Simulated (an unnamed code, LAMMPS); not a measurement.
# Amorphous 29Ga2O3-71GeO2 (mol %) (86 atoms) under strain, part 2 of 4

Aim: relax amorphous 29Ga2O3-71GeO2 (mol %) (86 atoms), then change its volume and shape to read moduli from the stress.

unnamed code; Kohn-Sham DFT, PBE, PAW (set soft_2), plane waves.

The cell: 14 Ga, 17 Ge and 55 O. The quench rate of 100 K/ps is many orders above laboratory rates. The starting topology of bonds comes from the classical model. The Brillouin zone is sampled at Γ only.

So far. Step 2 (Single point at the start): The r.m.s. force at the start is 0.84 eV/Å.

## 3. Cell and atoms relaxed

The cell is relaxed with the atoms, since the starting lattice needn't suit this functional.

The input, input.yaml:

```yaml
crystal:
  lattice:
    - [11.14215, 0.0, 0.0]
    - [0.0, 11.14215, 0.0]
    - [0.0, 0.0, 11.14215]
  atoms:
    [... the 86 atom lines of step 2 ...]
kpoints:
  mp_grid: { grid: [1, 1, 1] }
hamiltonian:
  xc: pbe
scf:
  occupations: { method: fermi_dirac, width: 0.05 }
output:
  forces: true
relax:
  f_tol: 0.05
  max_steps: 150
  cell: {}
```

Command:

```
$ dft run input.yaml --threads 4 --pin off --max-ram 8192MiB --backend cpu --events-out ev --progress --plain --runs-dir out
```

Numbers of over 12 decimals in the logs are rounded to 6 here.

What it wrote:

```text
[...]
Crystal: 86 atoms, lattice volume = 1383.270 Å³
Basis set: ecut = 420 eV, 27081 PW (Γ), exchange–correlation on 150×150×150 points (8 copies of the dense FFT grid, shifted against one another)
Bands: 461, of which v1, the nominal top of the filled ones, is band 375 counted from 1 (374 counted from 0)
Symmetry: 1 space group operations
[...]
k-points: 1
[...]
SCF iter   1: F=—  HF=-157173.056818 eV  |F-HF|=—  |Δ(HF+E_count)|=         —  Δρ=3.22e-3  dr2=1.87e-1  ethr=1.77e-3  ⟨swp⟩=5.0  Hψ=1689  notcnv=0  defer=58
[...]
SCF iter   9: F=—  HF=-157173.030823 eV  |F-HF|=—  |Δ(HF+E_count)|=   1.69e-7  Δρ=2.89e-6  dr2=1.02e-7  ethr=1.42e-10  ⟨swp⟩=2.0  Hψ=662  notcnv=0  defer=76
SCF iter  10: F=-157173.030823 eV  HF=-157173.030823 eV  |F-HF|=2.24e-9  |Δ(HF+E_count)|=   5.67e-8  Δρ=1.26e-6  dr2=1.88e-8  ethr=1.33e-11  ⟨swp⟩=3.0  Hψ=1212  notcnv=0
SCF 1 converged in 10 iterations: F = -157173.030823 eV  dr2 = 1.88e-8
[...]
relax step   1: F+E_penalty+E_count = -157173.03082276 eV  Δ(F+E_penalty+E_count) = +0.000e0 eV  max|allowed force component| = 2.516e0 eV/Å  Δτ_max = 0.0000 Å  P = -5.322 GPa  Ω = 1383.270 Å³  (10 SCF iters, dr2 threshold 1.00e-7 eV, accepted)
[... from here on, the SCF cycles and remarks between the steps are left out ...]
relax step   2: F+E_penalty+E_count = -157180.20849951 eV  Δ(F+E_penalty+E_count) = -7.178e0 eV  max|allowed force component| = 1.340e0 eV/Å  Δτ_max = 0.1940 Å  P = -1.799 GPa  Ω = 1293.988 Å³  energy of the carried Pulay correction = +2.927e-1 eV  (9 SCF iters, dr2 threshold 8.60e-6 eV, accepted)
relax step   3: F+E_penalty+E_count = -157183.08352555 eV  Δ(F+E_penalty+E_count) = -2.875e0 eV  max|allowed force component| = 8.838e-1 eV/Å  Δτ_max = 0.1969 Å  P = +1.298 GPa  Ω = 1230.404 Å³  energy of the carried Pulay correction = +5.133e-1 eV  (8 SCF iters, dr2 threshold 8.60e-6 eV, accepted)
relax step   4: F+E_penalty+E_count = -157184.10059426 eV  Δ(F+E_penalty+E_count) = -1.017e0 eV  max|allowed force component| = 4.600e-1 eV/Å  Δτ_max = 0.2000 Å  P = +0.535 GPa  Ω = 1223.703 Å³  energy of the carried Pulay correction = +5.372e-1 eV  (8 SCF iters, dr2 threshold 8.60e-6 eV, accepted)
relax step   5: F+E_penalty+E_count = -157184.62435584 eV  Δ(F+E_penalty+E_count) = -5.238e-1 eV  max|allowed force component| = 2.947e-1 eV/Å  Δτ_max = 0.1954 Å  P = -0.380 GPa  Ω = 1217.514 Å³  energy of the carried Pulay correction = +5.594e-1 eV  (8 SCF iters, dr2 threshold 8.60e-6 eV, accepted)
relax step   6: F+E_penalty+E_count = -157184.88832003 eV  Δ(F+E_penalty+E_count) = -2.640e-1 eV  max|allowed force component| = 2.433e-1 eV/Å  Δτ_max = 0.2000 Å  P = -0.261 GPa  Ω = 1213.010 Å³  energy of the carried Pulay correction = +5.756e-1 eV  (8 SCF iters, dr2 threshold 5.43e-6 eV, accepted)
relax step   7: F+E_penalty+E_count = -157184.99081949 eV  Δ(F+E_penalty+E_count) = -1.025e-1 eV  max|allowed force component| = 8.019e-1 eV/Å  Δτ_max = 0.2000 Å  P = +0.093 GPa  Ω = 1204.909 Å³  energy of the carried Pulay correction = +6.049e-1 eV  (9 SCF iters, dr2 threshold 3.70e-6 eV, accepted)
relax step   8: F+E_penalty+E_count = -157185.00683235 eV  Δ(F+E_penalty+E_count) = -1.601e-2 eV  max|allowed force component| = 5.552e-1 eV/Å  Δτ_max = 0.2000 Å  P = +0.198 GPa  Ω = 1205.115 Å³  energy of the carried Pulay correction = +6.041e-1 eV  (8 SCF iters, dr2 threshold 8.60e-6 eV, accepted)
relax step   9: F+E_penalty+E_count = -157185.05777342 eV  Δ(F+E_penalty+E_count) = -5.094e-2 eV  max|allowed force component| = 2.179e-1 eV/Å  Δτ_max = 0.1117 Å  P = -0.072 GPa  Ω = 1209.857 Å³  energy of the carried Pulay correction = +5.870e-1 eV  (8 SCF iters, dr2 threshold 8.60e-6 eV, accepted)
relax step  10: F+E_penalty+E_count = -157185.02159671 eV  Δ(F+E_penalty+E_count) = +3.618e-2 eV  max|allowed force component| = 2.693e-1 eV/Å  Δτ_max = 0.2000 Å  P = -0.073 GPa  Ω = 1208.527 Å³  energy of the carried Pulay correction = +5.918e-1 eV  (9 SCF iters, dr2 threshold 2.97e-6 eV, rejected (line search))
relax step  11: F+E_penalty+E_count = -157185.08548969 eV  Δ(F+E_penalty+E_count) = -2.772e-2 eV  max|allowed force component| = 1.916e-1 eV/Å  Δτ_max = 0.0575 Å  P = -0.014 GPa  Ω = 1207.813 Å³  energy of the carried Pulay correction = +5.943e-1 eV  (13 SCF iters, accepted)
relax step  12: F+E_penalty+E_count = -157185.10090518 eV  Δ(F+E_penalty+E_count) = -1.542e-2 eV  max|allowed force component| = 5.814e-2 eV/Å  Δτ_max = 0.1000 Å  P = +0.008 GPa  Ω = 1208.047 Å³  energy of the carried Pulay correction = +5.935e-1 eV  (8 SCF iters, dr2 threshold 2.29e-6 eV, accepted)
relax step  13: F+E_penalty+E_count = -157185.11145451 eV  Δ(F+E_penalty+E_count) = -1.055e-2 eV  max|allowed force component| = 6.305e-2 eV/Å  Δτ_max = 0.1500 Å  P = -0.038 GPa  Ω = 1208.538 Å³  energy of the carried Pulay correction = +5.917e-1 eV  (9 SCF iters, dr2 threshold 2.11e-7 eV, accepted)
[...]
relax step  29: F+E_penalty+E_count = -157185.77695795 eV  Δ(F+E_penalty+E_count) = -3.660e-2 eV  max|allowed force component| = 3.634e-1 eV/Å  Δτ_max = 0.2000 Å  P = +0.069 GPa  Ω = 1194.494 Å³  energy of the carried Pulay correction = +6.428e-1 eV  (8 SCF iters, dr2 threshold 4.81e-6 eV, accepted)
relax step  30: F+E_penalty+E_count = -157185.78496048 eV  Δ(F+E_penalty+E_count) = -8.003e-3 eV  max|allowed force component| = 3.720e-1 eV/Å  Δτ_max = 0.1369 Å  P = -0.265 GPa  Ω = 1203.432 Å³  energy of the carried Pulay correction = +6.102e-1 eV  (8 SCF iters, dr2 threshold 8.25e-6 eV, accepted)
relax step  31: F+E_penalty+E_count = -157185.82972731 eV  Δ(F+E_penalty+E_count) = -4.477e-2 eV  max|allowed force component| = 2.175e-1 eV/Å  Δτ_max = 0.0779 Å  P = -0.057 GPa  Ω = 1204.908 Å³  energy of the carried Pulay correction = +6.049e-1 eV  (7 SCF iters, dr2 threshold 8.60e-6 eV, accepted)
relax step  32: F+E_penalty+E_count = -157185.89584640 eV  Δ(F+E_penalty+E_count) = -6.612e-2 eV  max|allowed force component| = 1.746e-1 eV/Å  Δτ_max = 0.2000 Å  P = -0.107 GPa  Ω = 1207.395 Å³  energy of the carried Pulay correction = +5.959e-1 eV  (8 SCF iters, dr2 threshold 2.96e-6 eV, accepted)
relax step  33: F+E_penalty+E_count = -157185.91372214 eV  Δ(F+E_penalty+E_count) = -1.788e-2 eV  max|allowed force component| = 1.583e-1 eV/Å  Δτ_max = 0.0519 Å  P = +0.050 GPa  Ω = 1206.694 Å³  energy of the carried Pulay correction = +5.984e-1 eV  (8 SCF iters, dr2 threshold 1.90e-6 eV, accepted)
relax step  34: F+E_penalty+E_count = -157185.93123370 eV  Δ(F+E_penalty+E_count) = -1.751e-2 eV  max|allowed force component| = 6.475e-2 eV/Å  Δτ_max = 0.0707 Å  P = -0.029 GPa  Ω = 1205.848 Å³  energy of the carried Pulay correction = +6.015e-1 eV  (8 SCF iters, dr2 threshold 1.57e-6 eV, accepted)
relax step  35: F+E_penalty+E_count = -157185.92344693 eV  Δ(F+E_penalty+E_count) = +7.787e-3 eV  max|allowed force component| = 5.959e-2 eV/Å  Δτ_max = 0.0582 Å  P = -0.040 GPa  Ω = 1209.130 Å³  energy of the carried Pulay correction = +5.896e-1 eV  (9 SCF iters, dr2 threshold 2.62e-7 eV, accepted)
relax step  36: F+E_penalty+E_count = -157185.93274807 eV  Δ(F+E_penalty+E_count) = -9.301e-3 eV  max|allowed force component| = 3.929e-2 eV/Å  Δτ_max = 0.0241 Å  P = +0.006 GPa  Ω = 1207.502 Å³  energy of the carried Pulay correction = +5.955e-1 eV  (8 SCF iters, dr2 threshold 2.22e-7 eV, accepted)
relax step  37: F+E_penalty+E_count = -157185.64347781 eV  Δ(F+E_penalty+E_count) = +2.893e-1 eV  max|allowed force component| = 3.886e-2 eV/Å  Δτ_max = 0.0000 Å  P = -0.421 GPa  Ω = 1207.502 Å³  stress off target by 4.91e-1 GPa  SCF on the basis re-selected at this cell (its energy is not comparable with the rows above)  (8 SCF iters)
relax step  38: F+E_penalty+E_count = -157185.67841421 eV  Δ(F+E_penalty+E_count) = -3.494e-2 eV  max|allowed force component| = 1.923e-1 eV/Å  Δτ_max = 0.1011 Å  P = +0.238 GPa  Ω = 1193.611 Å³  energy of the carried Pulay correction = +5.005e-2 eV  (9 SCF iters, dr2 threshold 6.02e-7 eV, rejected (line search))
relax step  39: F+E_penalty+E_count = -157185.68728133 eV  Δ(F+E_penalty+E_count) = -4.380e-2 eV  max|allowed force component| = 3.377e-2 eV/Å  Δτ_max = 0.0505 Å  P = -0.028 GPa  Ω = 1198.841 Å³  energy of the carried Pulay correction = +3.149e-2 eV  (13 SCF iters, accepted)
relax step  40: F+E_penalty+E_count = -157185.69018682 eV  Δ(F+E_penalty+E_count) = -2.905e-3 eV  max|allowed force component| = 2.106e-2 eV/Å  Δτ_max = 0.0326 Å  P = -0.014 GPa  Ω = 1198.597 Å³  energy of the carried Pulay correction = +3.243e-2 eV  (10 SCF iters, dr2 threshold 7.91e-9 eV, accepted)
relax step  41: F+E_penalty+E_count = -157185.65645572 eV  Δ(F+E_penalty+E_count) = +3.373e-2 eV  max|allowed force component| = 2.097e-2 eV/Å  Δτ_max = 0.0000 Å  P = -0.044 GPa  Ω = 1198.597 Å³  stress off target by 7.30e-2 GPa  SCF on the basis re-selected at this cell (its energy is not comparable with the rows above)  (6 SCF iters)
relax step  42: F+E_penalty+E_count = -157185.66413459 eV  Δ(F+E_penalty+E_count) = -7.679e-3 eV  max|allowed force component| = 2.076e-2 eV/Å  Δτ_max = 0.0292 Å  P = -0.011 GPa  Ω = 1196.989 Å³  energy of the carried Pulay correction = +5.974e-3 eV  (9 SCF iters, dr2 threshold 1.33e-8 eV, accepted)
relax step  43: F+E_penalty+E_count = -157185.65796443 eV  Δ(F+E_penalty+E_count) = +6.170e-3 eV  max|allowed force component| = 2.079e-2 eV/Å  Δτ_max = 0.0000 Å  P = -0.014 GPa  Ω = 1196.989 Å³  stress off target by 2.49e-2 GPa  SCF on the basis re-selected at this cell (its energy is not comparable with the rows above)  (6 SCF iters)
[...]
SCF converged after 6 iterations
Free energy (F): -157185.657964 eV
[...]
Internal energy: -157185.657964 eV  (E = F + TS)
E sigma→0 (E₀):  -157185.657964 eV
Fermi energy:    5.358894 eV
[...]
Σ components = -157185.657964   (vs F -157185.657964, Δ=0.00e0)
--- Forces (eV/Å), atoms counted from 1 ---
  atom   1  Ga    -0.00326772    -0.00050061     0.01140338
  atom   2  Ga     0.00900839    -0.00501105     0.00590757
  atom   3  Ga     0.00025553    -0.00841189     0.00156917
  atom   4  Ga    -0.00946523     0.00241127     0.00427458
[...]
atom  86  O     -0.00464849    -0.00121737    -0.00755975
  max |Σ_I F_I| component: 2.91e-6 eV/Å
--- Stress (GPa, compression-positive) ---
       -0.008063       0.001896       0.004034
        0.001896      -0.024651       0.001302
        0.004034       0.001302      -0.008033
  P = ⅓ Tr σ = -0.0136 GPa (-0.136 kbar)
--- Relaxed structure (40 steps of the walk, 36 accepted, 3 SCFs on fresh bases) ---
  F+E_penalty+E_count = -157185.65796443 eV   max|allowed force component| = 2.079e-2 eV/Å   (the final SCF, on the basis selected at the relaxed cell)
  cell:  # Å, volume = 1196.9894 Å³
    - [10.467664, -0.401252, -0.046247]
    - [-0.401252, 10.831375, 0.078510]
    - [-0.046247, 0.078510, 10.573161]
  atoms:
    - { symbol: Ga, position: [0.965504, 0.661788, 0.978986] }
    - { symbol: Ga, position: [0.678199, 0.965351, 0.115502] }
    - { symbol: Ga, position: [0.774305, 0.351361, 0.915878] }
    - { symbol: Ga, position: [0.441373, 0.724128, 0.687548] }
[...]
- { symbol: O, position: [-0.00270057, -0.046036, 0.540024] }
```

Run time: 8.8 min. Hardware: 4 threads of Intel Xeon Platinum 8488C (Sapphire Rapids), shared host; peak memory 2.1 GiB; 33 min of CPU time.

The relaxation converged after 40 steps, with a largest force component of 0.021 eV/Å.

(Part 2 of 4 ends here.)

[Logs are printed without paths, hosts, clocks, repeated set-up lines and the standing remarks that a program may print on its own settings, such as how far it seeks lower states.]

[Hosts, paths, dates, database ids (printed as entryN), source tags and the programs' standing remarks are cut or masked in the printed files.]
